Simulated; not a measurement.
# Ta2CS2 MXene monolayer in a perpendicular field, part 2 of 2

What dipole does a perpendicular field induce in the Ta2CS2 MXene monolayer? A positive field points along +c.

Plane-wave DFT, PBE-D3(BJ), built-in PAW.

So far. Step 2 (Relaxation): The lattice constant a goes from 3.226 to 3.258 Å.

### Step 3. Atoms held, field 0, start network

A sawtooth potential applies the field, turning back in the middle of the vacuum. With the dipole correction the typed value is the field outside the slab. The induced dipole is small, so the SCF threshold is tight.

The cell differs from the one that the last finished run ended in (c 43.216 → 23.625 Å).

Input file input.yaml:

```yaml
crystal:
  lattice:
    - [3.2578305023, 0.0, 0.0]
    - [-1.6289152511, 2.8213639762, 0.0]
    - [0.0, 0.0, 23.624642592]
  atoms:
    - { symbol: S, position: [0.3333333333, 0.6666666667, 0.3809581442] }
    - { symbol: Ta, position: [0.6666666667, 0.3333333333, 0.4498312045] }
    - { symbol: C, position: [0.0, 0.0, 0.5] }
    - { symbol: Ta, position: [0.3333333333, 0.6666666667, 0.5501687955] }
    - { symbol: S, position: [0.6666666667, 0.3333333333, 0.6190418558] }
kpoints:
  mp_grid: { grid: [18, 18, 1] }
  band_path:
    path: [[0, 0, 0], [0.5, 0, 0], [0.33333333, 0.33333333, 0], [0, 0, 0]]
    npoints: 16
hamiltonian:
  xc: pbe
  dispersion: d3bj
scf:
  occupations: { method: fermi_dirac, width: 0.02585 }
  convergence: { dr2_threshold: 1.0e-10 }
efield:
  axis: 3
  dipole_correction: true
  ramp_position: 0.97
  ramp_width: 0.06
  amplitude: 0
output:
  dos: { projected: true, e_range: [-6, 5] }
  write_potential: true
  write_density: true
  volumetric_format: npy
  elf: true
```

Command:

```
$ dft run input.yaml --threads 2 --pin off --max-ram 3072MiB --backend cpu --events-out ev --progress --plain --runs-dir out
```

Numbers of over 12 decimals in the logs are rounded to 6 here.

The log of the run:

```text
[...]
Crystal: 5 atoms, lattice volume = 217.147 Å³
Basis set: ecut = 420 eV, 4327 PW (Γ)
Bands: 26, of which v1, the nominal top of the filled ones, is band 21 counted from 1 (20 counted from 0)
Symmetry: 6 space group operations
k-points: 37 of 324 (time reversal used)
[...]
SCF iter   1: F=—  HF=-21926.025575 eV  |F-HF|=—  |Δ(HF+E_count)|=         —  Δρ=2.75e-3  dr2=1.20e-1  ethr=1.77e-3  p=0.000 e·Å  D=1.77e-14 V/Å  ΔV_dip=-0.00 eV  dr2_dipole=4.67e-11  V_vac-E_F(+/−)=5.74/5.74 eV  ⟨swp⟩=10.1  Hψ=6056  notcnv=0
efield: sawtooth ramp at fractional position 0.9700 (set: `efield.ramp_position`, or a place that a band, a saddle search or an elastic batch's reference lends), width 0.0600; the density the first Hamiltonian is built on has a dipole p = 0.000 e·Å; the dipole correction subtracts the counter field D = 1.77e-14 V/Å, which shifts the + side's vacuum level by -0.00 eV against the − side's; the planar-averaged density in the ramp window peaks in size at 2.2e-5 e/Å³
[...]
SCF iter   2: F=—  HF=-21926.039349 eV  |F-HF|=—  |Δ(HF+E_count)|=   1.38e-2  Δρ=3.60e-3  dr2=2.20e-1  ethr=2.86e-4  p=0.000 e·Å  D=3.98e-5 V/Å  ΔV_dip=-0.00 eV  dr2_dipole=7.37e-9  V_vac-E_F(+/−)=5.13/5.13 eV  ⟨swp⟩=4.1  Hψ=1925  notcnv=0  defer=20
[...]
SCF iter  10: F=-21926.013601 eV  HF=-21926.013601 eV  |F-HF|=1.09e-11  |Δ(HF+E_count)|=  8.08e-10  Δρ=1.08e-7  dr2=3.37e-11  ethr=1.00e-12  p=-0.000 e·Å  D=-2.10e-7 V/Å  ΔV_dip=0.00 eV  dr2_dipole=7.67e-13  V_vac-E_F(+/−)=5.41/5.41 eV  ⟨swp⟩=6.3  Hψ=3857  notcnv=0
SCF 1 converged in 10 iterations: F = -21926.013601 eV  dr2 = 3.37e-11
[...]
NSCF: frozen V_eff on 49 k-points
efield: sawtooth ramp at fractional position 0.9700 (kept from the solve that this one continues, or follows in the run), width 0.0600; the density the first Hamiltonian is built on has a dipole p = -0.000 e·Å; the dipole correction subtracts the counter field D = -2.10e-7 V/Å, which shifts the + side's vacuum level by +0.00 eV against the − side's; the planar-averaged density in the ramp window peaks in size at 4.7e-6 e/Å³
[...]
SCF converged after 10 iterations
Free energy (F): -21926.013601 eV
[...]
Internal energy: -21926.011712 eV  (E = F + TS)
E sigma→0 (E₀):  -21926.012657 eV
Entropy (-TS):   -0.001890 eV (-0.378 meV/atom)
Fermi energy:    1.304270 eV
Dipole field:    D = 0.000001 V/Å  (p = 0.000001 e·Å, saw-weighted, corrected)
Work function:   Φ+ = 5.4102 eV   Φ− = 5.4102 eV
Levels:          The Fermi level and band energies are counted from a zero that moves with the ramp; work functions are not
[...]
--- Band table (eV; the first three rows and the last of 37) ---
  k-point 0: bands = [... 17 lower, -0.8299, 0.6459, 0.6459, 1.1166, 1.1166, 1.2245, 3.1914, 3.1914, ... 1 higher]
  k-point 1: bands = [... 17 lower, -0.5668, 0.2508, 0.3574, 0.9484, 1.3696, 1.5566, 3.1736, 3.2646, ... 1 higher]
  k-point 2: bands = [... 17 lower, -0.6734, -0.3139, -0.0189, 0.6818, 1.6581, 1.9012, 3.1683, 3.5166, ... 1 higher]
  k-point 36: bands = [... 17 lower, -2.4485, -2.1457, -2.1457, 2.2522, 2.2522, 2.2892, 4.4188, 4.4188, ... 1 higher]
```

Wall time 17 s (2 threads of Arm Neoverse V2, shared host); peak memory 0.55 GiB; 34 s of CPU time.

Numbers from this step:

```
energy at zero smearing   : -21926.0127 eV
work function, upper face : 5.410 eV
dipole along the normal   : 1.10e-6 e·Å
```

Running mean over a fixed 2.5 Å (it still follows the layers) of the planar mean; the ramp of the sawtooth is left out. Electron's electrostatic potential energy less the Fermi level against z:

```csv
z (Å),electron's electrostatic potential energy less the Fermi level (eV)
3.0,5.41
3.5,5.41
4.0,5.41
4.5,5.41
5.0,5.41
5.5,5.41
6.0,5.39
6.5,5.30
7.0,4.82
7.5,3.10
8.0,0.580
8.5,-1.83
9.0,-4.64
9.5,-8.53
10.0,-10.7
10.5,-11.2
11.0,-11.9
11.5,-12.6
12.0,-12.7
12.5,-12.1
13.0,-11.4
13.5,-10.8
14.0,-9.35
14.5,-5.59
15.0,-2.42
15.5,-0.0597
16.0,2.50
16.5,4.54
17.0,5.24
17.5,5.37
18.0,5.40
18.5,5.41
19.0,5.41
19.5,5.41
20.0,5.41
20.5,5.41
```

The density of states has structure finer than the step of the table below, so its rows give means over 0.2 eV, whole bins alone (the curve runs from -6 to 1.83 eV). Peaks (eV: height): -5.61: 8.35, -4.87: 9.93, -4.68: 11.6, -4.54: 5.84, -4.46: 6.01, -3.35: 5.81, -2.47: 7.30.

Table of density of states by energy, zero at the Fermi level; means over each step:

```csv
energy (eV),density of states (states/eV a cell)
-5.8,1.42
-5.6,5.21
-5.4,2.87
-5.2,0.376
-5.0,2.65
-4.8,8.10
-4.6,6.77
-4.4,4.39
-4.2,2.43
-4.0,4.48
-3.8,3.08
-3.6,3.28
-3.4,4.00
-3.2,3.41
-3.0,3.50
-2.8,3.51
-2.6,4.68
-2.4,5.63
-2.2,3.74
-2.0,2.15
-1.8,1.40
-1.6,1.61
-1.4,1.93
-1.2,1.42
-1.0,1.35
-0.8,1.36
-0.6,1.68
-0.4,1.12
-0.2,0.635
0.0,1.10
0.2,1.66
0.4,1.44
0.6,1.33
0.8,1.18
1.0,1.36
1.2,1.17
1.4,1.18
1.6,1.64
```

Projected DOS per atom over height of the atomic layer and energy from the Fermi level. Layers: S Ta C Ta S from below.

Ten even steps from '0' (0.06 states/eV) to '9' (2.36 states/eV), each cell a mean:
```
02020
01010
01010
01010
01010
00000
01010
01010
11011
10001
21012
52025
62126
41014
42024
31013
32123
23432
56965
00000
22322
01110
```
Columns: height of the atomic layer (Å) from 9 to 14.6 (not evenly spaced); rows upwards: energy from the Fermi level (eV) from -5.96 to 1.78.

Electronic bands along the path, in eV, zero at the Fermi level:

```csv
point,band 18,band 19,band 20,band 21,band 22,band 23,band 24,band 25
Γ,-2.13,-0.66,-0.66,-0.19,-0.19,-0.08,1.89,1.89
halfway,-2.38,-2.10,-1.64,-1.62,0.99,1.33,1.89,2.77
M,-2.52,-2.47,-2.20,-1.53,1.66,2.56,3.09,3.30
halfway,-3.33,-3.13,-2.74,-0.71,1.95,2.21,2.45,3.53
K,-3.75,-3.45,-3.45,0.95,0.95,0.98,3.11,3.11
halfway,-2.94,-2.37,-2.31,-0.39,-0.13,2.16,2.43,2.92
Γ,-2.13,-0.66,-0.66,-0.19,-0.19,-0.08,1.89,1.89
```

Electrostatic potential energy in the ca plane at fractional y = 0.333, with atoms of Ta and S within 0.2 Å of it. With pseudopotentials it is smooth inside the atoms' cores, unlike the true potential.

Ten even steps from '0' (-38 eV) to '9' (7 eV), each cell a mean:
```
99999999999999998864224788777764478999999999
99999999999999999740001578888620027999999999
99999999999999999730000478888601206999999999
99999999999999999741001588888720037999999999
99999999999999998874335788777775579999999999
99999999999999987887778887656788899999999999
99999999999999877788888876545789999999999999
99999999999999988887777887656788899999999999
```
Columns run along c (16.0 Å, from fractional 0.14 to 0.81 of the cell; values clipped at the 3rd and 97th percentile), rows up along a (3.3 Å). Atoms in or near the plane, at fractional coordinates: Ta at (0.45, 0.67), S at (0.62, 0.67).

ELF in the ca plane at fractional y = 0.333, with atoms of Ta and S within 0.2 Å of it. It is the smooth field of the valence electrons, not physical close to the nuclei.

Values, 5 rows by 16 columns, each cell a mean:
```
0.00 0.00 0.00 0.00 0.07 0.32 0.34 0.55 0.33 0.26 0.46 0.76 0.83 0.36 0.02 0.00
0.00 0.00 0.00 0.00 0.01 0.08 0.28 0.42 0.41 0.24 0.57 0.29 0.89 0.54 0.05 0.00
0.00 0.00 0.00 0.00 0.07 0.32 0.34 0.57 0.33 0.25 0.46 0.75 0.83 0.37 0.02 0.00
0.00 0.00 0.00 0.02 0.32 0.71 0.63 0.23 0.52 0.29 0.23 0.45 0.28 0.05 0.00 0.00
0.00 0.00 0.00 0.02 0.33 0.73 0.64 0.24 0.54 0.29 0.21 0.42 0.25 0.04 0.00 0.00
```
Columns run along c (16.0 Å, from fractional 0.14 to 0.81 of the cell), rows up along a (3.3 Å). Atoms in or near the plane, at fractional coordinates: Ta at (0.45, 0.67), S at (0.62, 0.67).

Valence density in the ca plane at fractional y = 0.333, with atoms of Ta and S within 0.2 Å of it. It is the smooth field of the valence electrons, not physical close to the nuclei.

Ten steps, logarithmic in the rise over the least value, from '0' (0.0 e/Å³) to '9' (4.1 e/Å³), each cell a mean:
```
00000000000001234456886544444566654210000000
00000000000001123469998643334676675310000000
00000000000000123479999643334675576310000000
00000000000001123469998643334676665310000000
00000000000001234456776544444566653200000000
00000000000012345544444555555444432100000000
00000000000012455544444555665433321000000000
00000000000012345544445555555444432100000000
```
Columns run along c (16.0 Å, from fractional 0.14 to 0.81 of the cell), rows up along a (3.3 Å). Atoms in or near the plane, at fractional coordinates: Ta at (0.45, 0.67), S at (0.62, 0.67).

The work function of the upper face is 5.41 eV.

### Step 4. Single point, field 0.1 V/Å

Edit input.yaml of step 3 so:

```diff
@@ -25,7 +25,6 @@
   dipole_correction: true
-  ramp_position: 0.97
-  ramp_width: 0.06
-  amplitude: 0
+  ramp_position: 0.9471
+  ramp_width: 0.1058
+  amplitude: 0.1
 output:
-  dos: { projected: true, e_range: [-6, 5] }
   write_potential: true
@@ -33,2 +32 @@
   volumetric_format: npy
-  elf: true
```

The log of the run:

```text
[...]
Crystal: 5 atoms, lattice volume = 217.147 Å³
Basis set: ecut = 420 eV, 4327 PW (Γ)
Bands: 26, of which v1, the nominal top of the filled ones, is band 21 counted from 1 (20 counted from 0)
Symmetry: 6 space group operations
k-points: 37 of 324 (time reversal used)
[...]
k-point 0: bands = [... 17 lower, -0.8302, 0.6455, 0.6455, 1.1163, 1.1163, 1.2242, 3.1911, 3.1911, ... 1 higher]
  k-point 1: bands = [... 17 lower, -0.5671, 0.2504, 0.3571, 0.9481, 1.3692, 1.5563, 3.1733, 3.2643, ... 1 higher]
  k-point 2: bands = [... 17 lower, -0.6738, -0.3142, -0.0192, 0.6816, 1.6578, 1.9008, 3.1680, 3.5162, ... 1 higher]
  k-point 36: bands = [... 17 lower, -2.4389, -2.1614, -2.1306, 2.2502, 2.2536, 2.2889, 4.4165, 4.4205, ... 1 higher]
[key lines of the parts left out:]
SCF converged after 12 iterations
Free energy (F): -21926.015502 eV
Fermi energy:    1.303932 eV
Dipole field:    D = 0.031667 V/Å  (p = 0.038001 e·Å, saw-weighted, corrected)
```

Wall time 19 s (2 threads); peak memory 0.53 GiB; 38 s of CPU time.

The dipole is 0.0380 e·Å.

### Step 5. Atoms held, field -0.1 V/Å

Edit input.yaml of step 4 so:

```diff
@@ -27,3 +27,3 @@
   ramp_width: 0.1058
-  amplitude: 0.1
+  amplitude: -0.1
 output:
```

The log of the run:

```text
[...]
Crystal: 5 atoms, lattice volume = 217.147 Å³
Basis set: ecut = 420 eV, 4327 PW (Γ)
Bands: 26, of which v1, the nominal top of the filled ones, is band 21 counted from 1 (20 counted from 0)
Symmetry: 6 space group operations
k-points: 37 of 324 (time reversal used)
[...]
k-point 0: bands = [... 17 lower, -0.8302, 0.6455, 0.6455, 1.1163, 1.1163, 1.2242, 3.1911, 3.1911, ... 1 higher]
  k-point 1: bands = [... 17 lower, -0.5671, 0.2504, 0.3571, 0.9481, 1.3692, 1.5563, 3.1733, 3.2643, ... 1 higher]
  k-point 2: bands = [... 17 lower, -0.6738, -0.3142, -0.0192, 0.6816, 1.6578, 1.9008, 3.1680, 3.5162, ... 1 higher]
  k-point 36: bands = [... 17 lower, -2.4389, -2.1614, -2.1306, 2.2502, 2.2536, 2.2889, 4.4165, 4.4205, ... 1 higher]
[key lines of the parts left out:]
SCF converged after 11 iterations
Free energy (F): -21926.015502 eV
Fermi energy:    1.303932 eV
Dipole field:    D = -0.031670 V/Å  (p = -0.038004 e·Å, saw-weighted, corrected)
```

It took 18 s on 2 threads; peak memory 0.53 GiB; 36 s of CPU time.

The dipole is -0.0380 e·Å.

### Step 6. Response, atoms held

This step: plane-wave DFT, PBE-D3(BJ), built-in PAW; response to a field along the normal, atoms held.

The dipoles give the slope, and the difference of two potentials shows where the field is screened.

This step gave:

```
equivalent conductor thickness p/(ε₀AE) : 7.482 Å
distance between the outer atoms        : 5.625 Å
```

The dipole of the cell by applied field:

```csv
applied field (V/Å),dipole of the cell (e·Å)
-0.1000,-0.0380
0.0000,1.1e-6
0.1000,0.0380
```

Local field over the applied field, running mean. From the potentials at -0.1 and 0.1 V/Å; running mean over 2.5 Å. The local field over applied field by z:

```csv
z (Å),local field over applied field
4.5,0.999
5.0,0.997
5.5,0.992
6.0,0.975
6.5,0.931
7.0,0.832
7.5,0.679
8.0,0.502
8.5,0.323
9.0,0.174
9.5,0.0851
10.0,0.0474
10.5,0.0342
11.0,0.0351
11.5,0.0349
12.0,0.0340
12.5,0.0358
13.0,0.0334
13.5,0.0427
14.0,0.0717
14.5,0.146
15.0,0.281
15.5,0.457
16.0,0.636
16.5,0.798
17.0,0.912
17.5,0.967
18.0,0.989
18.5,0.997
19.0,0.999
```

Electrons, planar mean, per unit field. The induced electron density by z:

```csv
z (Å),induced electron density (e/Å³ per V/Å)
4.5,3.0e-6
5.0,1.0e-5
5.5,3.4e-5
6.0,1.1e-4
6.5,3.3e-4
7.0,9.2e-4
7.5,0.00224
8.0,0.00367
8.5,0.00232
9.0,9.4e-4
9.5,4.5e-4
10.0,-6.9e-4
10.5,2.2e-4
11.0,1.7e-4
11.5,1.1e-4
12.0,-6.1e-5
12.5,-9.5e-5
13.0,-4.9e-4
13.5,6.7e-4
14.0,-7.7e-5
14.5,-1.0e-3
15.0,-0.00169
15.5,-0.00371
16.0,-0.00267
16.5,-0.00117
17.0,-4.3e-4
17.5,-1.5e-4
18.0,-4.6e-5
18.5,-1.4e-5
19.0,-4.1e-6
```

By hand: between -0.1 and 0.1 V/Å the dipole changes by 0.07601 e·Å, a slope of 0.3800 e·Å²/V. A perfect conductor of thickness t has p = ε₀AEt, so t = 180.95 × 0.3800 / 9.192 = 7.48 Å (e/ε₀ = 180.95 V·Å, A in Å²).

The induced dipole is that of a conductor 7.48 Å thick.

### Step 7. Summary of results

| Item | Value |
| --- | --- |
| gap without field | none |
| work function, upper face | 5.41 eV |
| equivalent conductor thickness, atoms held | 7.48 Å |

The induced dipole equals that of a perfect conductor 7.48 Å thick, while the outer atoms lie 5.62 Å apart. There is no gap over 0.03 eV, with or without the field. The main runs have no spin polarisation; a magnetic state could lie lower and would change these results. Spin-orbit coupling is left out, which matters for the bands of elements this heavy. The MXene's terminations sit over the metal atoms of its far layer; the site over carbon or nitrogen, which some compounds prefer, was not run.

[Logs are printed without paths, hosts, clocks, repeated set-up lines and the standing remarks that a program may print on its own settings, such as how far it seeks lower states.]

[Hosts, paths, dates, database ids (printed as entryN), source tags and the programs' standing remarks are cut or masked in the printed files.]

[Maps of the electrostatic potential energy from the program leave out the sawtooth potential of an applied field or a dipole correction, so their vacuum need not be flat; planar profiles and work functions include it.]

[The density of states shown here was stored with 400 of the rows of the run's finer table, so its peaks can read low, often by over a quarter, or be missed, and its means over a window can be off by a tenth or more.]
